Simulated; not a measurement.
# GeH/GeH (chair bilayer): band gap by G0W0 on PBEsol, part 2 of 2

Aim: the quasiparticle gap of GeH/GeH (chair bilayer), starting from PBEsol.

PBEsol, then G0W0 on it, plane waves, PAW. Known limits of the many-body steps: not at the basis limit; coarse mesh for a sheet; no spin-orbit coupling.

So far. Step 2 (Bands along the symmetry lines): The gap is direct, at Γ. Step 3 (G0W0 on the 6×6×1 mesh): The gap on the mesh goes from 1.08 eV to 2.06 eV, a correction of +0.97 eV. Between the two edge states, bare exchange in place of the xc potential would open the gap by 5.14 eV, and correlation takes back 4.16 eV.

## (3) G0W0 on the 6×6×1 mesh (continued)

Level of this step: G0W0 on PBEsol, plane waves, PAW; PAW set soft_1.

The parts of the quasiparticle energy at the two band edges (eV; QP = start + Σx + Σc − Vxc):

| run | edge | start | Σx | Σc | Vxc | Z | QP |
| --- | --- | --- | --- | --- | --- | --- | --- |
| G0W0 | valence top | -4.83 | -15.48 | 1.06 | -14.16 | 0.72 | -5.09 |
| G0W0 | conduction bottom | -3.75 | -10.80 | -3.11 | -14.62 | 0.73 | -3.03 |

## (4) What spin-orbit coupling does to the gap

The many-body steps leave out spin-orbit coupling, so its effect is taken from a two-component run, with twice the bands.

This step: DFT, PBEsol with spin-orbit coupling, plane waves, PAW; PAW set soft_1.

File input.yaml:

```yaml
crystal:
  lattice:
    - [4.0028251011, 0.0, 0.0]
    - [-2.0014125505, 3.4665482244, 0.0]
    - [0.0, 0.0, 39.8]
  atoms:
    - { symbol: Ge, position: [0.3333333333, 0.6666666667, 0.4530991326] }
    - { symbol: Ge, position: [0.6666666667, 0.3333333333, 0.434800514] }
    - { symbol: H, position: [0.3333333333, 0.6666666667, 0.4918624217] }
    - { symbol: H, position: [0.6666666667, 0.3333333333, 0.3959434081] }
    - { symbol: Ge, position: [0.3333333333, 0.6666666667, 0.5651946197] }
    - { symbol: Ge, position: [0.0, 0.0, 0.5468925416] }
    - { symbol: H, position: [0.3333333333, 0.6666666667, 0.6040565919] }
    - { symbol: H, position: [0.0, 0.0, 0.5080985572] }
  periodic: [true, true, false]
kpoints:
  mp_grid: { grid: [6, 6, 1] }
  band_path:
    path: [[0.0, 0.0, 0.0], [0.5, 0.0, 0.0], [0.3333333333, 0.3333333333, 0.0]]
    npoints: 1
hamiltonian:
  xc: pbesol
  pseudopotentials: { kind: paw_fr, paw: { folder: soft_1 }, xc_functional: pbe }
scf:
  occupations: { method: fermi_dirac, width: 0.02 }
  n_extra_bands: 12
magnetization:
  noncollinear: true
  spin_orbit: true
output:
  eigenvalues: true
  write_density: true
  write_potential: true
  elf: true
  volumetric_format: npy
```

Launch:

```bash
$ dft run input.yaml --threads 4 --pin off --max-ram 17510MiB --backend cpu --events-out ev --progress --plain --runs-dir out
```

Numbers of over 12 decimals in the logs are rounded to 6 here.

The program printed:

```text
[...]
non-collinear run that drives no moment, with spin-orbit: no starting moment large enough to seed its density (crystal.atoms[].spin), no starting occupations that ask for one, no magnetisation constraint and no magnetic field, so the semilocal B_xc is pinned to zero
Crystal: 8 atoms, lattice volume = 552.264 Å³
Basis set: ecut = 420 eV, 10897 PW (Γ)
Bands: 72, of which v1, the nominal top of the filled ones, is band 60 counted from 1 (59 counted from 0)
Symmetry: 6 space group operations + 6 with time reversal
[...]
k-points: 7 of 36 (time reversal used)
Projection manifold: j_resolved (fully-relativistic pseudo-atomic orbitals)
[...]
SCF iter   1: F=—  HF=-17076.870030 eV  |F-HF|=—  |Δ(HF+E_count)|=         —  Δρ=2.64e-2  dr2=3.20e0  dr2_m=0.00e0 (ungated)  ethr=3.10e-3  |M|=0.00e0 ∫|m|=0.00e0 μB  |m|>n=0.0e0 m-floor=0.0e0 τ_xc=0.0e0  β_m=0.30  ⟨swp⟩=10.3  Hψ=2767  notcnv=0
[...]
spin=Noncollinear: Resta preconditioning applied to the charge; magnetization (m_x, m_y, m_z) channels mix plain (no charge-response kernel on spin).
SCF iter   2: F=—  HF=-17076.342893 eV  |F-HF|=—  |Δ(HF+E_count)|=   5.27e-1  Δρ=1.75e-2  dr2=1.43e0  dr2_m=0.00e0 (ungated)  ethr=3.10e-3  |M|=0.00e0 ∫|m|=0.00e0 μB  |m|>n=0.0e0 m-floor=0.0e0 τ_xc=0.0e0  β_m=0.60  ⟨swp⟩=1.9  Hψ=613  notcnv=0  defer=38
[...]
SCF iter  10: F=-17075.949092 eV  HF=-17075.949092 eV  |F-HF|=1.07e-8  |Δ(HF+E_count)|=   1.32e-7  Δρ=8.89e-7  dr2=5.41e-9  dr2_m=0.00e0 (ungated)  ethr=1.67e-10  |M|=0.00e0 ∫|m|=0.00e0 μB  |m|>n=0.0e0 m-floor=0.0e0 τ_xc=0.0e0  ⟨swp⟩=20.9  Hψ=2459  notcnv=0
SCF 1 converged in 10 iterations: F = -17075.949092 eV  dr2 = 5.41e-9
[...]
SCF converged after 10 iterations
Magnetization: |M| = 0.0000 μB,  M = (+0.0000, +0.0000, +0.0000) μB
Absolute magnetization: 0.0000 μB (∫|m|)
  site 0: m = (+0.0000, +0.0000, +0.0000) μB, |m| = 0.0000 μB  (R = 0.64 Å)
  site 1: m = (+0.0000, +0.0000, +0.0000) μB, |m| = 0.0000 μB  (R = 0.64 Å)
  site 2: m = (+0.0000, +0.0000, +0.0000) μB, |m| = 0.0000 μB  (R = 0.64 Å)
  site 3: m = (+0.0000, +0.0000, +0.0000) μB, |m| = 0.0000 μB  (R = 0.64 Å)
  site 4: m = (+0.0000, +0.0000, +0.0000) μB, |m| = 0.0000 μB  (R = 0.64 Å)
  site 5: m = (+0.0000, +0.0000, +0.0000) μB, |m| = 0.0000 μB  (R = 0.64 Å)
  site 6: m = (+0.0000, +0.0000, +0.0000) μB, |m| = 0.0000 μB  (R = 0.64 Å)
  site 7: m = (+0.0000, +0.0000, +0.0000) μB, |m| = 0.0000 μB  (R = 0.64 Å)
Free energy (F): -17075.949092 eV
[...]
Internal energy: -17075.949092 eV  (E = F + TS)
E sigma→0 (E₀):  -17075.949092 eV
Fermi energy:    -4.239226 eV
[...]
--- Band table (eV; the first three rows and the last of 7) ---
  k-point 0: bands = [... 56 lower, -4.8292, -4.8292, -4.7335, -4.7335, -3.7452, -3.7452, -3.4372, -3.4372, ... 8 higher]
  k-point 1: bands = [... 56 lower, -5.4834, -5.4831, -5.3604, -5.3595, -2.4309, -2.4282, -2.3145, -2.3141, ... 8 higher]
  k-point 2: bands = [... 56 lower, -6.2406, -6.2395, -6.1025, -6.1014, -2.9398, -2.9371, -2.6319, -2.6300, ... 8 higher]
  k-point 6: bands = [... 56 lower, -7.7561, -7.7372, -7.5145, -7.5136, -1.2734, -1.2617, -1.0966, -1.0928, ... 8 higher]
  ° read free of the cell's end (the report's vacuum.weakly_bound_levels)
```

It took 46 s on 4 threads of Arm Neoverse V1, shared host; peak memory 2.9 GiB; 3 min of CPU time.

This step gave:

| Item | Value |
| --- | --- |
| gap | 0.9883 eV |
| valence top at | Γ |
| conduction bottom at | Γ |
| least direct gap | 0.9883 eV |
| cell height | 39.8 Å |
| thickness between outer atoms | 8.283 Å |
| ionisation potential (top face) | 4.703 eV |
| electron affinity (top face) | 3.715 eV |

The gap stands −0.10 eV against PBEsol.

With spin-orbit coupling the PBEsol gap goes from 1.084 eV to 0.988 eV, a change of −0.096 eV, read at the same corners and edge points and on the mesh. Added to the G0W0 gap, 2.059 eV, it gives 1.963 eV.

## (5) What came out

| Quantity | Value |
| --- | --- |
| PBEsol gap | 1.08 eV, direct |
| G0W0 gap on the mesh | 2.06 eV, from k = Γ to k = Γ |
| with the spin-orbit change | 1.96 eV |
| GW settings | 6×6×1 mesh, 511 empty bands, screening to 55 eV, PAW set soft_1 files |
| known limits | not at the basis limit; coarse mesh for a sheet |

What this shows: G0W0 changes the gap by +0.97 eV, from 1.08 eV to 2.06 eV on the mesh: the valence edge shifts by −0.25 eV and the conduction edge by +0.72 eV on the run's own scale; in a sheet such absolute shifts are far from their band limit. Z is 0.72 and 0.73 at the edges, as usual for well-defined quasiparticles. The GW step took 9.6 min, about 50 times the 12 s of the PBEsol step. Bands and cutoff are finite, so the gap is not at the basis limit. The miss can reach some tenths of an eV and take either sign; the mesh is an error of its own. The mesh in the plane is coarse for a sheet; gap and any exciton binding can still move on denser ones.

[Paths, hosts, dates, memory and timing lines, banners, echoed tables and standing remarks are left out of the program output.]

[Logs are printed without paths, hosts, clocks, repeated set-up lines and the standing remarks that a program may print on its own settings, such as how far it seeks lower states.]

[Runs of the session that timed out or met a known fault of the program may be left out.]

[Cells called generated may have been cut or substituted from an entry of the Crystallography Open Database or the Materials Project.]

[Hosts, paths, dates, database ids (printed as entryN), source tags and the programs' standing remarks are cut or masked in the printed files.]
